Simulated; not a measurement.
## Y(0001): dipole of the cell against applied field, fitted and tested on a withheld row

System: Y(0001), 7 Y in the cell. Cell as run: a = 3.650, b = 3.650, c = 35.202 Å, angles 90.0, 90.0, 60.0°, 7 atoms. From the study “How Y(0001) screens a field”.

Method: plane-wave DFT, r2SCAN, built-in PAW; screening of a field by a metal slab. The program's warnings: vacuum below Fermi and xc potential rough in thin density. The atoms are held at bulk positions with the tabulated experimental lattice constant.

Results; the value marked ? is withheld:

```csv
applied field (V/Å),dipole of the cell (e·Å)
-0.2,-0.2915
-0.1,-0.1457
-0.05,-0.0728
0,0.0000
0.05,?
0.1,0.1457
0.2,0.2915
0.4,0.5840
```

Choose a law, fit it, and give the withheld dipole of the cell (applied field = 0.05 V/Å).

**Law.** In a weak field the induced dipole is proportional to the field, so the points should lie on a straight line whose intercept is the permanent dipole. In symbols, p = c0 + c1 F, with dipole of the cell in e·Å.

**Fit.** Least squares on 7 rows: the means are 0.05 for F and 0.0730286 for the value; the sums about the means are Sxx = 0.245 and Sxy = 0.35742. So c1 = Sxy/Sxx = 1.45886 and c0 = 0.0730286 − c1 × 0.05 = 8.5714e-5.

```csv
applied field (V/Å),computed,fit,computed − fit
-0.2,-0.2915,-0.29169,0.00019
-0.1,-0.1457,-0.14580,0.00010
-0.05,-0.0728,-0.07286,0.00006
0,0.0000,0.00009,-0.00009
0.1,0.1457,0.14597,-0.00027
0.2,0.2915,0.29186,-0.00036
0.4,0.5840,0.58363,0.00037
```

The slope, 1.46 e Å²/V, is the response of the cell; times 14.40 eV Å it is a polarisability volume α of 21 Å³. Over the cell's area of 11.54 Å², 4πα/A = 22.9 Å, which in a slab model is d (1 − 1/ε).

**Prediction.** At applied field = 0.05 V/Å the law predicts 0.07303 e·Å. The computed value is 0.0729 e·Å, 0.00013 below the prediction. The row lies between fitted rows, so this is an interpolation. The miss is smaller than the rms residual of the fit, 0.00024.

Wall times in the study that this comes from, which may hold more runs than are used here (SCF, r2SCAN, Y, 7 atoms, k-mesh 18×18×1, cutoff 500 eV): 8 runs, 48 s to 1.9 min each, on 4 threads of Intel Xeon Platinum 8259CL at 2.50GHz (Skylake/Cascade Lake), shared host.

[Logs are printed without paths, hosts, clocks, repeated set-up lines and the standing remarks that a program may print on its own settings, such as how far it seeks lower states.]

[Hosts, paths, dates, database ids (printed as entryN), source tags and the programs' standing remarks are cut or masked in the printed files.]

[Maps of the electrostatic potential energy from the program leave out the sawtooth potential of an applied field or a dipole correction, so their vacuum need not be flat; planar profiles and work functions include it.]
